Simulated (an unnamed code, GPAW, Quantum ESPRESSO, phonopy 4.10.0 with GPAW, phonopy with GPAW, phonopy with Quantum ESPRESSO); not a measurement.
# KCd (Pm-3m): converging finite-displacement phonons, part 2 of 2

Which setting is enough for the force constants of KCd (Pm-3m)?

Quantum ESPRESSO 7.5; DFT LDA, plane waves, GBRV ultrasoft pseudopotentials (first level; the others are named where they enter).

So far, highest optical zone-centre mode (no LO-TO term) (cm⁻¹): step 5 (from forces to phonons, Quantum ESPRESSO LDA (own cell)) 114; step 7 (from forces to phonons, k mesh 13×13×13, LDA, phonopy 4.10.0 with GPAW) 114.

The structure was built from a prototype and need not be the compound's stable phase.

## (10) Force constants by phonopy, k mesh 3×3×3

Level of this step: DFT LDA, scalar-relativistic, plane waves, GPAW PAW setups (phonopy 4.10.0 with GPAW).

Contents of phonons.py:

```python
import numpy as np
import phonopy

ph = phonopy.load('phonopy_disp.yaml', produce_fc=False, is_nac=False)
f = np.load('forces.npy')
ph.forces = f - f.mean(axis=1, keepdims=True)
ph.produce_force_constants()
ph.symmetrize_force_constants()
ph.run_qpoints([[0, 0, 0]])
print('THz', np.round(ph.qpoints.frequencies[0], 3))
ph.set_irreps([0, 0, 0], degeneracy_tolerance=0.05)
ph.show_irreps()
```

Command:

```console
python phonons.py
```

The log of the run:

```text
THz [0.    0.    0.    3.349 3.349 3.349]

-------------------------------
  Irreducible representations
-------------------------------
q-point: [0. 0. 0.]
Point group: m-3m
Point group at q-point: m-3m

Original rotation matrices:

     1         2         3         4         5         6
 --------  --------  --------  --------  --------  --------
  1  0  0  -1  0  0   0 -1  0   0  1  0  -1  0  0   1  0  0
  0  1  0   0 -1  0   1  0  0  -1  0  0   0 -1  0   0  1  0
  0  0  1   0  0 -1   0  0  1   0  0 -1   0  0  1   0  0 -1

     7         8         9        10        11        12
 --------  --------  --------  --------  --------  --------
[...]
13        14        15        16        17        18
 --------  --------  --------  --------  --------  --------
[...]
37        38        39        40        41        42
[...]
43        44        45        46        47        48
[...]
Transformation matrix:

 1.000  0.000  0.000
 0.000  1.000  0.000
 0.000  0.000  1.000

Rotation matrices after transformation matrix:

[...]
C4        S4       C4^2       sgh       C2        sgd
[...]
C4^2       sgh       C2        sgd       C3        S6
[...]
C2        sgd       C3        S6        C4        S4
[...]
C3        S6        C2        sgd       C3        S6
[...]
C4        S4        C3        S6        C4        S4
[...]
C3        S6        C2        sgd       C3        S6
 --------  --------  --------  --------  --------  --------
[...]
C2        sgd       C3        S6        C4        S4
 --------  --------  --------  --------  --------  --------
[...]
0  0 -1   0  0  1   0  0 -1   0  0  1   0  0 -1   0  0  1
  0 -1  0   0  1  0  -1  0  0   1  0  0   0  1  0   0 -1  0

Character table:

  1 (  -0.000): T1u
    ( 3,   0.0) ( 3, 180.0) ( 1,   0.0) ( 1, 180.0) ( 1, 180.0) ( 1,   0.0)
    ( 1,   0.0) ( 1, 180.0) ( 1, 180.0) ( 1,   0.0) ( 1, 180.0) ( 1,   0.0)
    ( 1, 180.0) ( 1,   0.0) ( 1, 180.0) ( 1,   0.0) ( 0,   0.0) ( 0,   0.0)
[...]
4 (   3.349): T1u
[...]
( 0,   0.0) ( 0,   0.0) ( 1, 180.0) ( 1,   0.0) ( 0,   0.0) ( 0,   0.0)
    ( 1, 180.0) ( 1,   0.0) ( 0,   0.0) ( 0,   0.0) ( 1,   0.0) ( 1, 180.0)
```

The highest optical mode goes from 114.0 cm⁻¹ in the first run to 111.7 cm⁻¹ in the same cell.

## (11) Side by side: Quantum ESPRESSO LDA GBRV ultrasoft 40 (own cell) and GPAW LDA 500, k 3x3x3

Modes are paired by rank here, not by symmetry.

Worked out from the results:

* root-mean-square difference: 2.3 cm⁻¹
* largest difference: 2.3 cm⁻¹

Mode numbers are those of the first run; the acoustic modes at Γ are left out. Frequencies side by side, by row:

| q (reciprocal lattice) | mode | Quantum ESPRESSO LDA GBRV ultrasoft 40 (own cell) (cm⁻¹) | GPAW LDA 500, k 3x3x3 (cm⁻¹) |
| --- | --- | --- | --- |
| 0 0 0 | 4 | 114 | 111.7 |
| 0 0 0 | 5 | 114 | 111.7 |
| 0 0 0 | 6 | 114 | 111.7 |

The largest difference on the solved modes is 2.3 cm⁻¹, 2.0 % of the first level's highest frequency.

## (12) Forces on displaced atoms, k mesh 5×5×5

Contents of forces.py:

```python
import os
import numpy as np
from ase.io import read, write
from gpaw import GPAW, PW, FermiDirac
from glob import glob
from ase.parallel import parprint, world

def calculator(label):
    return GPAW(mode=PW(500), xc='LDA', kpts={'size': (5, 5, 5), 'gamma': True}, occupations=FermiDirac(0.1),
                convergence={'forces': 1e-4, 'density': 1e-7}, maxiter=200, txt=label + '.txt')

forces = []
for name in sorted(glob('POSCAR-*')):
    atoms = read(name, format='vasp')
    atoms.calc = calculator(name.replace('POSCAR', 'disp'))
    forces.append(atoms.get_forces())
    parprint(name, 'energy', round(atoms.get_potential_energy(), 6), 'eV  largest force', round(float(abs(forces[-1]).max()), 5), 'eV/A', flush=True)
if world.rank == 0:
    np.save('forces.npy', np.array(forces))
```

Contents of POSCAR:

```
Cd K 
 1.0000000000000000
     4.0163548999999987    0.0000000000000000    0.0000000000000000
     0.0000000000000000    4.0163548999999987    0.0000000000000000
     0.0000000000000000    0.0000000000000000    4.0163548999999987
 Cd  K  
   1   1
Direct
  0.0000000000000000  0.0000000000000000  0.0000000000000000
  0.5000000000000000  0.5000000000000000  0.5000000000000000
```

Contents of displace.py:

```python
import phonopy
from phonopy.interface.calculator import read_crystal_structure, write_supercells_with_displacements

cell, info = read_crystal_structure('POSCAR', interface_mode='vasp')
ph = phonopy.Phonopy(cell, supercell_matrix=[1, 1, 1], primitive_matrix='P')
ph.generate_displacements(distance=0.02)
write_supercells_with_displacements('vasp', ph.supercell, ph.supercells_with_displacements)
ph.save('phonopy_disp.yaml')
print(len(ph.supercells_with_displacements), 'displaced supercells of', len(ph.supercell), 'atoms')
```

Command:

```console
python displace.py
mpirun -n 4 gpaw python forces.py
```

The log of the run:

```text
POSCAR-001 energy -2.902398 eV  largest force 0.0277 eV/A
POSCAR-002 energy -2.902398 eV  largest force 0.02769 eV/A
```

The largest force component is 0.028 eV/Å.

## (13) From forces to phonons, k mesh 5×5×5

phonons.py is that of step 10.

Command:

```console
python phonons.py
```

The log of the run:

```text
THz [0.    0.    0.    3.415 3.415 3.415]

-------------------------------
  Irreducible representations
-------------------------------
q-point: [0. 0. 0.]
Point group: m-3m
Point group at q-point: m-3m

Original rotation matrices:

     1         2         3         4         5         6
 --------  --------  --------  --------  --------  --------
  1  0  0  -1  0  0   0 -1  0   0  1  0  -1  0  0   1  0  0
  0  1  0   0 -1  0   1  0  0  -1  0  0   0 -1  0   0  1  0
  0  0  1   0  0 -1   0  0  1   0  0 -1   0  0  1   0  0 -1

     7         8         9        10        11        12
 --------  --------  --------  --------  --------  --------
[...]
13        14        15        16        17        18
 --------  --------  --------  --------  --------  --------
[...]
37        38        39        40        41        42
[...]
43        44        45        46        47        48
[...]
Transformation matrix:

 1.000  0.000  0.000
 0.000  1.000  0.000
 0.000  0.000  1.000

Rotation matrices after transformation matrix:

[...]
C4        S4       C4^2       sgh       C2        sgd
[...]
C4^2       sgh       C2        sgd       C3        S6
[...]
C2        sgd       C3        S6        C4        S4
[...]
C3        S6        C2        sgd       C3        S6
[...]
C4        S4        C3        S6        C4        S4
[...]
C3        S6        C2        sgd       C3        S6
 --------  --------  --------  --------  --------  --------
[...]
C2        sgd       C3        S6        C4        S4
 --------  --------  --------  --------  --------  --------
[...]
0  0 -1   0  0  1   0  0 -1   0  0  1   0  0 -1   0  0  1
  0 -1  0   0  1  0  -1  0  0   1  0  0   0  1  0   0 -1  0

Character table:

  1 (  -0.000): T1u
    ( 3,   0.0) ( 3, 180.0) ( 1,   0.0) ( 1, 180.0) ( 1, 180.0) ( 1,   0.0)
    ( 1,   0.0) ( 1, 180.0) ( 1, 180.0) ( 1,   0.0) ( 1, 180.0) ( 1,   0.0)
    ( 1, 180.0) ( 1,   0.0) ( 1, 180.0) ( 1,   0.0) ( 0,   0.0) ( 0,   0.0)
[...]
4 (   3.415): T1u
[...]
( 0,   0.0) ( 0,   0.0) ( 1, 180.0) ( 1,   0.0) ( 0,   0.0) ( 0,   0.0)
    ( 1, 180.0) ( 1,   0.0) ( 0,   0.0) ( 0,   0.0) ( 1,   0.0) ( 1, 180.0)
```

The highest optical mode goes from 114.0 cm⁻¹ in the first run to 113.9 cm⁻¹ in the same cell.

## (14) The two compared: Quantum ESPRESSO LDA GBRV ultrasoft 40 (own cell) and GPAW LDA 500, k 5x5x5

Modes are paired by rank here, not by symmetry.

Worked out from the results:

```
root-mean-square difference : 0.1 cm⁻¹
largest difference          : 0.1 cm⁻¹
```

Mode numbers are those of the first run; the acoustic modes at Γ are left out. Frequencies side by side, by row:

| q (reciprocal lattice) | mode | Quantum ESPRESSO LDA GBRV ultrasoft 40 (own cell) (cm⁻¹) | GPAW LDA 500, k 5x5x5 (cm⁻¹) |
| --- | --- | --- | --- |
| 0 0 0 | 4 | 114 | 113.9 |
| 0 0 0 | 5 | 114 | 113.9 |
| 0 0 0 | 6 | 114 | 113.9 |

The largest difference on the solved modes is 0.10 cm⁻¹, 0.088 % of the first level's highest frequency.

## (15) Forces on displaced atoms, k mesh 8×8×8

forces.py, as its differences from that of step 12:

```diff
@@ -8,3 +8,3 @@
 def calculator(label):
-    return GPAW(mode=PW(500), xc='LDA', kpts={'size': (5, 5, 5), 'gamma': True}, occupations=FermiDirac(0.1),
+    return GPAW(mode=PW(500), xc='LDA', kpts={'size': (8, 8, 8), 'gamma': True}, occupations=FermiDirac(0.1),
                 convergence={'forces': 1e-4, 'density': 1e-7}, maxiter=200, txt=label + '.txt')
```

POSCAR is that of step 12.

displace.py is that of step 12.

Command:

```console
python displace.py
mpirun -n 4 gpaw python forces.py
```

The log of the run:

```text
POSCAR-001 energy -2.892276 eV  largest force 0.02766 eV/A
POSCAR-002 energy -2.892276 eV  largest force 0.02766 eV/A
```

The largest force component is 0.028 eV/Å.

## (16) From forces to phonons, k mesh 8×8×8

phonons.py is that of step 13.

Command:

```console
python phonons.py
```

The log of the run:

```text
THz [-0.     0.     0.     3.412  3.412  3.412]

-------------------------------
  Irreducible representations
-------------------------------
q-point: [0. 0. 0.]
Point group: m-3m
Point group at q-point: m-3m

Original rotation matrices:

     1         2         3         4         5         6
 --------  --------  --------  --------  --------  --------
  1  0  0  -1  0  0   0 -1  0   0  1  0  -1  0  0   1  0  0
  0  1  0   0 -1  0   1  0  0  -1  0  0   0 -1  0   0  1  0
  0  0  1   0  0 -1   0  0  1   0  0 -1   0  0  1   0  0 -1

     7         8         9        10        11        12
 --------  --------  --------  --------  --------  --------
[...]
13        14        15        16        17        18
 --------  --------  --------  --------  --------  --------
[...]
37        38        39        40        41        42
[...]
43        44        45        46        47        48
[...]
Transformation matrix:

 1.000  0.000  0.000
 0.000  1.000  0.000
 0.000  0.000  1.000

[...]
C4        S4       C4^2       sgh       C2        sgd
[...]
C4^2       sgh       C2        sgd       C3        S6
[...]
C2        sgd       C3        S6        C4        S4
[...]
C3        S6        C2        sgd       C3        S6
[...]
C4        S4        C3        S6        C4        S4
[...]
C3        S6        C2        sgd       C3        S6
 --------  --------  --------  --------  --------  --------
[...]
C2        sgd       C3        S6        C4        S4
 --------  --------  --------  --------  --------  --------
[...]
0  0 -1   0  0  1   0  0 -1   0  0  1   0  0 -1   0  0  1
  0 -1  0   0  1  0  -1  0  0   1  0  0   0  1  0   0 -1  0

Character table:

  1 (   0.000): T1u
    ( 3,   0.0) ( 3, 180.0) ( 1,   0.0) ( 1, 180.0) ( 1, 180.0) ( 1,   0.0)
    ( 1,   0.0) ( 1, 180.0) ( 1, 180.0) ( 1,   0.0) ( 1, 180.0) ( 1,   0.0)
    ( 1, 180.0) ( 1,   0.0) ( 1, 180.0) ( 1,   0.0) ( 0,   0.0) ( 0,   0.0)
[...]
4 (   3.412): T1u
[...]
( 0,   0.0) ( 0,   0.0) ( 1, 180.0) ( 1,   0.0) ( 0,   0.0) ( 0,   0.0)
    ( 1, 180.0) ( 1,   0.0) ( 0,   0.0) ( 0,   0.0) ( 1,   0.0) ( 1, 180.0)
```

The highest optical mode goes from 114.0 cm⁻¹ in the first run to 113.8 cm⁻¹ in the same cell.

## (17) Side by side: Quantum ESPRESSO LDA GBRV ultrasoft 40 (own cell) and GPAW LDA 500, k 8x8x8

Modes are paired by rank here, not by symmetry.

Numbers from this step:

* root-mean-square difference: 0.18 cm⁻¹
* largest difference: 0.18 cm⁻¹

Mode numbers are those of the first run; the acoustic modes at Γ are left out. Frequencies side by side, by row:

| q (reciprocal lattice) | mode | Quantum ESPRESSO LDA GBRV ultrasoft 40 (own cell) (cm⁻¹) | GPAW LDA 500, k 8x8x8 (cm⁻¹) |
| --- | --- | --- | --- |
| 0 0 0 | 4 | 114 | 113.8 |
| 0 0 0 | 5 | 114 | 113.8 |
| 0 0 0 | 6 | 114 | 113.8 |

The largest difference on the solved modes is 0.18 cm⁻¹, 0.16 % of the first level's highest frequency.

## (18) Displaced cells, k mesh 10×10×10

forces.py, as its differences from that of step 15:

```diff
@@ -8,3 +8,3 @@
 def calculator(label):
-    return GPAW(mode=PW(500), xc='LDA', kpts={'size': (8, 8, 8), 'gamma': True}, occupations=FermiDirac(0.1),
+    return GPAW(mode=PW(500), xc='LDA', kpts={'size': (10, 10, 10), 'gamma': True}, occupations=FermiDirac(0.1),
                 convergence={'forces': 1e-4, 'density': 1e-7}, maxiter=200, txt=label + '.txt')
```

POSCAR is that of step 15.

displace.py is that of step 15.

Command:

```console
python displace.py
mpirun -n 4 gpaw python forces.py
```

The log of the run:

```text
POSCAR-001 energy -2.877715 eV  largest force 0.0276 eV/A
POSCAR-002 energy -2.877715 eV  largest force 0.0276 eV/A
```

The largest force component is 0.028 eV/Å.

## (19) From forces to phonons, k mesh 10×10×10

phonons.py is that of step 16.

Command:

```console
python phonons.py
```

The log of the run:

```text
THz [0.    0.    0.    3.409 3.409 3.409]

-------------------------------
  Irreducible representations
-------------------------------
q-point: [0. 0. 0.]
Point group: m-3m
Point group at q-point: m-3m

Original rotation matrices:

     1         2         3         4         5         6
 --------  --------  --------  --------  --------  --------
  1  0  0  -1  0  0   0 -1  0   0  1  0  -1  0  0   1  0  0
  0  1  0   0 -1  0   1  0  0  -1  0  0   0 -1  0   0  1  0
  0  0  1   0  0 -1   0  0  1   0  0 -1   0  0  1   0  0 -1

     7         8         9        10        11        12
 --------  --------  --------  --------  --------  --------
[...]
13        14        15        16        17        18
 --------  --------  --------  --------  --------  --------
[...]
37        38        39        40        41        42
[...]
43        44        45        46        47        48
[...]
Transformation matrix:

 1.000  0.000  0.000
 0.000  1.000  0.000
 0.000  0.000  1.000

Rotation matrices after transformation matrix:

[...]
C4        S4       C4^2       sgh       C2        sgd
[...]
C4^2       sgh       C2        sgd       C3        S6
[...]
C2        sgd       C3        S6        C4        S4
[...]
C3        S6        C2        sgd       C3        S6
[...]
C4        S4        C3        S6        C4        S4
[...]
C3        S6        C2        sgd       C3        S6
 --------  --------  --------  --------  --------  --------
[...]
C2        sgd       C3        S6        C4        S4
 --------  --------  --------  --------  --------  --------
[...]
0  0 -1   0  0  1   0  0 -1   0  0  1   0  0 -1   0  0  1
  0 -1  0   0  1  0  -1  0  0   1  0  0   0  1  0   0 -1  0

Character table:

  1 (  -0.000): T1u
    ( 3,   0.0) ( 3, 180.0) ( 1,   0.0) ( 1, 180.0) ( 1, 180.0) ( 1,   0.0)
    ( 1,   0.0) ( 1, 180.0) ( 1, 180.0) ( 1,   0.0) ( 1, 180.0) ( 1,   0.0)
    ( 1, 180.0) ( 1,   0.0) ( 1, 180.0) ( 1,   0.0) ( 0,   0.0) ( 0,   0.0)
[...]
4 (   3.409): T1u
[...]
( 0,   0.0) ( 0,   0.0) ( 1, 180.0) ( 1,   0.0) ( 0,   0.0) ( 0,   0.0)
    ( 1, 180.0) ( 1,   0.0) ( 0,   0.0) ( 0,   0.0) ( 1,   0.0) ( 1, 180.0)
```

The highest optical mode goes from 114.0 cm⁻¹ in the first run to 113.7 cm⁻¹ in the same cell.

## (20) Side by side: Quantum ESPRESSO LDA GBRV ultrasoft 40 (own cell) and GPAW LDA 500, k 10x10x10

Modes are paired by rank here, not by symmetry.

Numbers from this step:

```
root-mean-square difference : 0.3 cm⁻¹
largest difference          : 0.3 cm⁻¹
```

Mode numbers are those of the first run; the acoustic modes at Γ are left out. Frequencies side by side, by row:

| q (reciprocal lattice) | mode | Quantum ESPRESSO LDA GBRV ultrasoft 40 (own cell) (cm⁻¹) | GPAW LDA 500, k 10x10x10 (cm⁻¹) |
| --- | --- | --- | --- |
| 0 0 0 | 4 | 114 | 113.7 |
| 0 0 0 | 5 | 114 | 113.7 |
| 0 0 0 | 6 | 114 | 113.7 |

The largest difference on the solved modes is 0.30 cm⁻¹, 0.26 % of the first level's highest frequency.

## (21) All levels side by side

Results are set side by side.

Optical modes at the zone centre, no LO-TO term. Levels:

| level | volume (Å³/atom) | highest (cm⁻¹) | median (cm⁻¹) | lowest optical (cm⁻¹) | imaginary modes |
| --- | --- | --- | --- | --- | --- |
| Quantum ESPRESSO LDA GBRV ultrasoft 40 (own cell) | 32.39 | 114 | 114 | 114 | 0 |
| GPAW LDA 500, k 13x13x13 | 32.39 | 113.6 | 113.6 | 113.6 | 0 |
| GPAW LDA 500, k 3x3x3 | 32.39 | 111.7 | 111.7 | 111.7 | 0 |
| GPAW LDA 500, k 5x5x5 | 32.39 | 113.9 | 113.9 | 113.9 | 0 |
| GPAW LDA 500, k 8x8x8 | 32.39 | 113.8 | 113.8 | 113.8 | 0 |
| GPAW LDA 500, k 10x10x10 | 32.39 | 113.7 | 113.7 | 113.7 | 0 |

The highest mode spans 111.7 to 114.0 cm⁻¹ over the rows.

## (22) Outcome

| Property | Result |
| --- | --- |
| space group after relaxation | Pm-3m |
| highest and lowest optical mode, Quantum ESPRESSO LDA GBRV ultrasoft 40 (own cell) | 114 and 114 cm⁻¹ |
| highest and lowest optical mode, GPAW LDA 500, k 13x13x13 | 114 and 114 cm⁻¹ |
| highest and lowest optical mode, GPAW LDA 500, k 3x3x3 | 112 and 112 cm⁻¹ |
| highest and lowest optical mode, GPAW LDA 500, k 5x5x5 | 114 and 114 cm⁻¹ |
| highest and lowest optical mode, GPAW LDA 500, k 8x8x8 | 114 and 114 cm⁻¹ |
| highest and lowest optical mode, GPAW LDA 500, k 10x10x10 | 114 and 114 cm⁻¹ |
| highest optical zone-centre mode (no LO-TO term) (first level) | 114.0 cm⁻¹ |

In words: Beside k 13x13x13, k 5x5x5, k 8x8x8 and k 10x10x10 hold all modes within the tolerance of 1 cm⁻¹, while k 3x3x3 moves one by 1.9 cm⁻¹. Against the plane-wave reference k 13x13x13 misses by 0.38 % of its highest frequency (root mean square), an offset that the series doesn't resolve (program, basis, potentials); k 5x5x5 comes nearer, at 0.088 %. With Quantum ESPRESSO LDA the optical modes of KCd at the zone centre lie at 114 cm⁻¹, so it is stable at Γ. No row of the table has an imaginary mode at the zone centre; other wavevectors were not solved. All members share one cell. These are harmonic frequencies at zero temperature: anharmonic shifts and linewidths and thermal expansion are left out. In a metal the frequencies hang on the k mesh and the smearing, most of all near Kohn anomalies. The runs are without spin polarisation, although the cell has an odd electron count or an open d or f shell, so a magnetic state was not tested. The unnamed code's run uses PAW files made for PBE under another functional. The structure is a hypothetical one, built on a prototype. The electrons are smeared by 0.1 eV in the forces, which acts like an electron temperature; in a metal or semimetal, modes can move by several per cent with it and with the k mesh.

[Host names and launcher messages were left out of these logs when they were recorded.]

[Logs are printed without paths, hosts, clocks, repeated set-up lines and the standing remarks that a program may print on its own settings, such as how far it seeks lower states.]

[Hosts, paths, dates, database ids (printed as entryN), source tags and the programs' standing remarks are cut or masked in the printed files.]
